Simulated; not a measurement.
# GaN/AlN: band offsets and transmission through a thin layer, part 4 of 6

Wanted: offsets, T(E) and decay with thickness for GaN/AlN. The lead is GaN zinc blende(001) and the layer set into it AlN zinc blende(001), on a common net of side 3.217 Å (+0.0 % and +3.4 % against typed lattice constants near PBE's). Layer spacings come from each crystal relaxed along the normal on that net, and the joins take bond lengths estimated from both crystals. The first steps treat the bulk crystals alone. LDA has lattice constants of its own, so the true strain differs. A measured valence offset exists (0.60 eV, GaN higher) and is compared at the end.

LDA DFT, plane waves, PAW files (the session's first sound run).

So far, slowest decay in the lead, at its filling level (Å⁻¹): step 6 (transmission through the layer, stack GaN 16 / AlN 2 …) 0.134.

### 8. T(E) of the stack, stack GaN 16 / AlN 8, barrier thickness 8.19 Å

Level of this step: LDA DFT, plane waves, PAW files; ballistic transmission by layer matching, the first crystal as both leads.

System of this step: GaN (16) / AlN (8). The cell holds 24 atoms: 12 N, 8 Ga and 4 Al. Its edges and angles: a = 3.217 Å, b = 3.217 Å, c = 25.560 Å, α = 90.0°, β = 90.0°, γ = 90.0°. Regions: 0: GaN, 16 atoms (8 N and 8 Ga); 1: AlN, 8 atoms (4 N and 4 Al). The structure's axis is c.

A thicker layer on the same net, with the same lead.

File input.yaml:

```yaml
crystal:
  lattice:
    - [3.217, 0.0, 0.0]
    - [0.0, 3.217, 0.0]
    - [0.0, 0.0, 25.5599730085]
  atoms:
    - { symbol: "N", position: [0.5, 0.0, 0.0] }
    - { symbol: Ga, position: [0.5, 0.5, 0.0425376974] }
    - { symbol: "N", position: [0.0, 0.5, 0.0850753947] }
    - { symbol: Ga, position: [0.0, 0.0, 0.1276130921] }
    - { symbol: "N", position: [0.5, 0.0, 0.1701507895] }
    - { symbol: Ga, position: [0.5, 0.5, 0.2126884868] }
    - { symbol: "N", position: [0.0, 0.5, 0.2552261842] }
    - { symbol: Ga, position: [0.0, 0.0, 0.2977638816] }
    - { symbol: "N", position: [0.5, 0.0, 0.3403015789] }
    - { symbol: Ga, position: [0.5, 0.5, 0.3828392763] }
    - { symbol: "N", position: [0.0, 0.5, 0.4253769737] }
    - { symbol: Ga, position: [0.0, 0.0, 0.467914671] }
    - { symbol: "N", position: [0.5, 0.0, 0.5104523684] }
    - { symbol: Ga, position: [0.5, 0.5, 0.5529900658] }
    - { symbol: "N", position: [0.0, 0.5, 0.5955277631] }
    - { symbol: Ga, position: [0.0, 0.0, 0.6380654605] }
    - { symbol: "N", position: [0.5, 0.0, 0.6796652494] }
    - { symbol: Al, position: [0.5, 0.5, 0.7195864945] }
    - { symbol: "N", position: [0.0, 0.5, 0.7595077396] }
    - { symbol: Al, position: [0.0, 0.0, 0.7994289847] }
    - { symbol: "N", position: [0.5, 0.0, 0.8393502298] }
    - { symbol: Al, position: [0.5, 0.5, 0.8792714749] }
    - { symbol: "N", position: [0.0, 0.5, 0.9191927201] }
    - { symbol: Al, position: [0.0, 0.0, 0.9591139652] }
kpoints:
  mp_grid: { grid: [8, 8, 1] }
scf:
  occupations: { method: fixed }
  max_iter: 120
hamiltonian:
  xc: lda
output:
  eigenvalues: true
  transmission:
    leads: [[7, 9]]
    kpoints: [[0.0, 0.0]]
    e_range: [-1.5, 3.7]
    de: 0.07
  write_potential: true
  write_density: true
  volumetric_format: npy
```

Run with:

```sh
$ dft run input.yaml --threads 4 --pin off --max-ram 16384MiB --backend cpu --events-out ev --progress --plain --runs-dir out
```

Numbers of over 12 decimals in the logs are rounded to 6 here.

The program printed:

```text
[...]
Crystal: 24 atoms, lattice volume = 264.522 Å³
Basis set: ecut = 420 eV, 5157 PW (Γ)
Bands: 112, of which v1, the nominal top of the filled ones, is band 88 counted from 1 (87 counted from 0)
Symmetry: 4 space group operations
[...]
k-points: 25 of 64
[...]
k-point 24: bands = [... 84 lower, 6.3442, 6.3635, 6.3690, 6.3890, 11.8018, 11.8972, 12.6729, 12.7027, ... 20 higher]
--- Transmission ---
  basis      : 89 plane waves across, 36 finite elements along
  points     : 1, as listed
[...]
channels       : 0.000000e0 a spin
[...]
slowest decay  : 0.1337 /Å at (0.0000, 0.0000)
  junction   : crystal 0 to crystal 0, 9.75 to 33.14 Å
    transmission   : 0.000000e0 a spin
[...]
[key lines of the parts left out:]
SCF converged after 8 iterations
Free energy (F): -36215.500883 eV
Fermi energy:    8.845162 eV
```

The job ended after 19 s (4 threads of Intel Xeon Platinum 8488C (Sapphire Rapids), shared host; peak memory 1.2 GiB).

At the listed wavevectors the lead's channels close after +0.11 eV and open again at +1.93 eV (grid energies). At +2.13 eV, 0.2 eV over the upper of these grid energies, the mean transmission is 0.062, and at -0.09 eV it is 0.15. In the worse lead the potential repeats within 1.4 meV, which the program lets pass.

### 9. Transmission through the layer, stack GaN 16 / AlN 10, barrier thickness 10.23 Å

System of this step: GaN (16) / AlN (10). The cell holds 26 atoms: 13 N, 8 Ga and 5 Al. Cell: a = 3.217 Å, b = 3.217 Å, c = 27.694 Å, α = 86.7°, β = 86.7°, γ = 90.0°. Regions: 0: GaN, 16 atoms (8 N and 8 Ga); 1: AlN, 10 atoms (5 N and 5 Al). The structure's axis is c.

A thicker layer on the same net, with the same lead.

File input.yaml:

```yaml
crystal:
  lattice:
    - [3.217, 0.0, 0.0]
    - [0.0, 3.217, 0.0]
    - [1.6085, 1.6085, 27.6007449039]
  atoms:
    - { symbol: "N", position: [0.5, 0.0, 0.0] }
    - { symbol: Ga, position: [0.480303749, 0.480303749, 0.0393925019] }
    - { symbol: "N", position: [-0.0393925019, 0.4606074981, 0.0787850038] }
    - { symbol: Ga, position: [-0.0590887529, -0.0590887529, 0.1181775057] }
    - { symbol: "N", position: [0.4212149962, -0.0787850038, 0.1575700077] }
    - { symbol: Ga, position: [0.4015187452, 0.4015187452, 0.1969625096] }
    - { symbol: "N", position: [-0.1181775057, 0.3818224943, 0.2363550115] }
    - { symbol: Ga, position: [-0.1378737567, -0.1378737567, 0.2757475134] }
    - { symbol: "N", position: [0.3424299923, -0.1575700077, 0.3151400153] }
    - { symbol: Ga, position: [0.3227337414, 0.3227337414, 0.3545325172] }
    - { symbol: "N", position: [-0.1969625096, 0.3030374904, 0.3939250192] }
    - { symbol: Ga, position: [-0.2166587605, -0.2166587605, 0.4333175211] }
    - { symbol: "N", position: [0.2636449885, -0.2363550115, 0.472710023] }
    - { symbol: Ga, position: [0.2439487375, 0.2439487375, 0.5121025249] }
    - { symbol: "N", position: [-0.2757475134, 0.2242524866, 0.5514950268] }
    - { symbol: Ga, position: [-0.2954437644, -0.2954437644, 0.5908875287] }
    - { symbol: "N", position: [0.1852942649, -0.3147057351, 0.6294114702] }
    - { symbol: Al, position: [0.1668095111, 0.1668095111, 0.6663809778] }
    - { symbol: "N", position: [-0.3516752427, 0.1483247573, 0.7033504853] }
    - { symbol: Al, position: [-0.3701599965, -0.3701599965, 0.7403199929] }
    - { symbol: "N", position: [0.1113552498, -0.3886447502, 0.7772895005] }
    - { symbol: Al, position: [0.092870496, 0.092870496, 0.814259008] }
    - { symbol: "N", position: [-0.4256142578, 0.0743857422, 0.8512285156] }
    - { symbol: Al, position: [-0.4440990116, -0.4440990116, 0.8881980232] }
    - { symbol: "N", position: [0.0374162346, -0.4625837654, 0.9251675308] }
    - { symbol: Al, position: [0.0189314808, 0.0189314808, 0.9621370383] }
kpoints:
  mp_grid: { grid: [8, 8, 1] }
scf:
  occupations: { method: fixed }
  max_iter: 120
hamiltonian:
  xc: lda
output:
  eigenvalues: true
  transmission:
    leads: [[7, 9]]
    kpoints: [[0.0, 0.0]]
    e_range: [-1.5, 3.7]
    de: 0.07
  write_potential: true
  write_density: true
  volumetric_format: npy
```

The program printed:

```text
[...]
Crystal: 26 atoms, lattice volume = 285.643 Å³
Basis set: ecut = 420 eV, 5585 PW (Γ)
Bands: 118, of which v1, the nominal top of the filled ones, is band 92 counted from 1 (91 counted from 0)
Symmetry: 1 space group operations
k-points: 34 of 64 (time reversal used)
[...]
k-point 33: bands = [... 88 lower, 6.2641, 6.2664, 6.2898, 6.2950, 11.6679, 11.7196, 12.1994, 12.4741, ... 22 higher]
--- Transmission ---
  basis      : 89 plane waves across, 36 finite elements along
  points     : 1, as listed
[...]
channels       : 0.000000e0 a spin
[...]
slowest decay  : 0.1339 /Å at (0.0000, 0.0000)
  junction   : crystal 0 to crystal 0, 9.75 to 35.18 Å
    transmission   : 0.000000e0 a spin
[...]
[key lines of the parts left out:]
SCF converged after 8 iterations
Free energy (F): -37105.242613 eV
Fermi energy:    8.725728 eV
```

Wall time 28 s (4 threads); peak memory 1.5 GiB.

At the listed wavevectors the lead's channels close after +0.11 eV and open again at +1.93 eV (grid energies). At +2.13 eV, 0.2 eV over the upper of these grid energies, the mean transmission is 0.019, and at -0.09 eV it is 0.075. In the worse lead the potential repeats within 1.3 meV, which the program lets pass.

### 10. T(E) of the stack, stack GaN 16 / AlN 12, barrier thickness 12.27 Å

System of this step: GaN (16) / AlN (12). The cell holds 28 atoms: 14 N, 8 Ga and 6 Al. Cell: a = 3.217 Å, b = 3.217 Å, c = 29.642 Å, α = 90.0°, β = 90.0°, γ = 90.0°. Regions: 0: GaN, 16 atoms (8 N and 8 Ga); 1: AlN, 12 atoms (6 N and 6 Al). The structure's axis is c.

A thicker layer on the same net, with the same lead.

File input.yaml:

```yaml
crystal:
  lattice:
    - [3.217, 0.0, 0.0]
    - [0.0, 3.217, 0.0]
    - [0.0, 0.0, 29.6415167994]
  atoms:
    - { symbol: "N", position: [0.5, 0.0, 0.0] }
    - { symbol: Ga, position: [0.5, 0.5, 0.03668039] }
    - { symbol: "N", position: [0.0, 0.5, 0.07336078] }
    - { symbol: Ga, position: [0.0, 0.0, 0.11004117] }
    - { symbol: "N", position: [0.5, 0.0, 0.14672156] }
    - { symbol: Ga, position: [0.5, 0.5, 0.18340195] }
    - { symbol: "N", position: [0.0, 0.5, 0.22008234] }
    - { symbol: Ga, position: [0.0, 0.0, 0.25676273] }
    - { symbol: "N", position: [0.5, 0.0, 0.29344312] }
    - { symbol: Ga, position: [0.5, 0.5, 0.33012351] }
    - { symbol: "N", position: [0.0, 0.5, 0.3668039] }
    - { symbol: Ga, position: [0.0, 0.0, 0.40348429] }
    - { symbol: "N", position: [0.5, 0.0, 0.4401646801] }
    - { symbol: Ga, position: [0.5, 0.5, 0.4768450701] }
    - { symbol: "N", position: [0.0, 0.5, 0.5135254601] }
    - { symbol: Ga, position: [0.0, 0.0, 0.5502058501] }
    - { symbol: "N", position: [0.5, 0.0, 0.5860774786] }
    - { symbol: Al, position: [0.5, 0.5, 0.6205016936] }
    - { symbol: "N", position: [0.0, 0.5, 0.6549259087] }
    - { symbol: Al, position: [0.0, 0.0, 0.6893501237] }
    - { symbol: "N", position: [0.5, 0.0, 0.7237743387] }
    - { symbol: Al, position: [0.5, 0.5, 0.7581985537] }
    - { symbol: "N", position: [0.0, 0.5, 0.7926227687] }
    - { symbol: Al, position: [0.0, 0.0, 0.8270469837] }
    - { symbol: "N", position: [0.5, 0.0, 0.8614711988] }
    - { symbol: Al, position: [0.5, 0.5, 0.8958954138] }
    - { symbol: "N", position: [0.0, 0.5, 0.9303196288] }
    - { symbol: Al, position: [0.0, 0.0, 0.9647438438] }
kpoints:
  mp_grid: { grid: [8, 8, 1] }
scf:
  occupations: { method: fixed }
  max_iter: 120
hamiltonian:
  xc: lda
output:
  eigenvalues: true
  dos: { projected: true, e_range: [-5, 7], de: 0.05 }
  transmission:
    leads: [[7, 9]]
    kpoints: [[0.0, 0.0]]
    e_range: [-1.5, 3.7]
    de: 0.07
  write_potential: true
  write_density: true
  volumetric_format: npy
checkpoint:
  write: b12.run
  compress: false
  write_wavefunctions: false
```

The program printed:

```text
[...]
Crystal: 28 atoms, lattice volume = 306.763 Å³
Basis set: ecut = 420 eV, 6011 PW (Γ)
Bands: 124, of which v1, the nominal top of the filled ones, is band 96 counted from 1 (95 counted from 0)
Symmetry: 4 space group operations
[...]
k-points: 25 of 64
[...]
k-point 24: bands = [... 92 lower, 6.2025, 6.2179, 6.2221, 6.2381, 11.4998, 11.5716, 12.2135, 12.2554, ... 24 higher]
--- Transmission ---
  basis      : 89 plane waves across, 42 finite elements along
  points     : 1, as listed
[...]
channels       : 0.000000e0 a spin
[...]
slowest decay  : 0.1340 /Å at (0.0000, 0.0000)
  junction   : crystal 0 to crystal 0, 9.75 to 37.22 Å
    transmission   : 0.000000e0 a spin
[...]
[key lines of the parts left out:]
SCF converged after 8 iterations
Free energy (F): -37994.984543 eV
Fermi energy:    8.625509 eV
```

It took 25 s on 4 threads; peak memory 1.5 GiB.

At the listed wavevectors the lead's channels close after +0.18 eV and open again at +1.93 eV (grid energies). At +2.13 eV, 0.2 eV over the upper of these grid energies, the mean transmission is 0.0087, and at -0.02 eV it is 0.029. In the worse lead the potential repeats within 1.2 meV, which the program lets pass.

### 11. The series together

Times are for 4 threads of Intel Xeon Platinum 8488C (Sapphire Rapids), shared host. Results by setting:

```
no.  barrier thickness (Å)  potential step in the lower lead (meV)  time  memory (GiB)
  1                   2.07                                     1.4  15 s           1.0
  2                   4.11                                     1.6  14 s          0.97
  3                   8.19                                     1.4  19 s           1.2
  4                  10.23                                     1.3  28 s           1.5
  5                  12.27                                     1.2  25 s           1.5
```

The runs together. Table of transmission, mean over the listed wavevectors by energy, zero at the highest filled level on the SCF mesh:

```
energy (eV)   2.07   4.11    8.19    10.23    12.27
    -1.5000   2.27   2.00    2.59     2.35     2.59
    -1.3600   2.25   1.79    2.77     2.40     2.16
    -1.2200   2.22   1.60    2.14     2.83     2.32
    -1.0100   2.16   1.35   0.850    0.928     1.21
    -0.7300   2.02   1.07   0.402    0.316    0.287
    -0.5200   1.85  0.890   0.289    0.192    0.137
    -0.2400   1.32  0.662   0.197    0.108   0.0602
    -0.0300  0.684  0.454   0.128   0.0624   0.0307
     0.2500      0      0       0        0        0
     0.5300      0      0       0        0        0
     0.7400      0      0       0        0        0
     1.0200      0      0       0        0        0
     1.2300      0      0       0        0        0
     1.5100      0      0       0        0        0
     1.7200      0      0       0        0        0
     2.0000  0.694  0.295  0.0326  0.00929  0.00372
     2.2800  0.812  0.487  0.0960   0.0289   0.0168
     2.4900  0.841  0.567   0.159   0.0125  0.00129
     2.6300  0.847  0.609  0.0422    0.115   0.0254
     2.7700  0.835  0.651   0.187    0.124   0.0425
     2.9800  0.852  0.676   0.265    0.177   0.0642
     3.2600   1.72   1.38    1.38     1.09    0.799
     3.4700   1.82   1.61    1.52     1.33     1.32
```

### 12. Aligning the bands

This step: Band offsets by the line-up of averaged potentials, LDA DFT, plane waves, PAW files.

The middles of both crystals in the thickest stack are taken as bulk-like. The averaged potential there ties each bulk run's band edges to one scale.

File align.yaml:

```yaml
offset:
  left: { bulk: { run: GaN.run }, window: [5.968, 10.317], period: 2.1745 }
  right: { bulk: { run: AlN.run }, window: [20.956, 25.037], period: 2.0408 }
  interface: { run: b12.run, axis: 3 }
```

Run with:

```sh
$ dft align-bands align.yaml -- --threads 4 --pin off
```

The program printed:

```text
valence offset -0.755 eV, conduction offset +0.302 eV (right less left)
  left: levels by lda on the potential of lda; from 5.97 to 10.32 Å its average varies by 0.0019 eV and climbs by -0.0019; the bulk's density to 0.00 %
  right: levels by lda on the potential of lda; from 20.96 to 25.04 Å its average varies by 0.0027 eV and climbs by -0.0025; the bulk's density to 0.00 %
  line-up +0.0663 eV
```

Elapsed: 0.09 s, on 4 threads.

Numbers from this step:

```
valence-band offset                            : -0.7547 eV
conduction-band offset                         : 0.3018 eV
line-up of the mean potentials                 : 0.06630 eV
climb of the potential across the left window  : -0.001935 eV
climb of the potential across the right window : -0.002470 eV
```

The valence offset is -0.75 eV. Inside the windows the averaged potential varies by 0.0027 eV at most, within the program's limit of 0.03 eV. By hand: the valence edge lies +4.460 eV from the mean potential in the first crystal and +3.639 eV in the second, and the means differ by +0.066 eV across the join, so the offset is (+3.639) − (+4.460) + (+0.066) = -0.755 eV.

### 13. The alignment as a diagram

This step: Band alignment, LDA DFT, plane waves, PAW files.

No new run: the edges on one scale.

Band alignment, in eV, zero at the valence edge of the left side:

```
           conduction bottom  valence top
GaN (LDA)               1.71         0.00
AlN (LDA)               2.01        -0.75
```

(Continued in part 5 of 6.)

[Logs are printed without paths, hosts, clocks, repeated set-up lines and the standing remarks that a program may print on its own settings, such as how far it seeks lower states.]

[Hosts, paths, dates, database ids (printed as entryN), source tags and the programs' standing remarks are cut or masked in the printed files.]
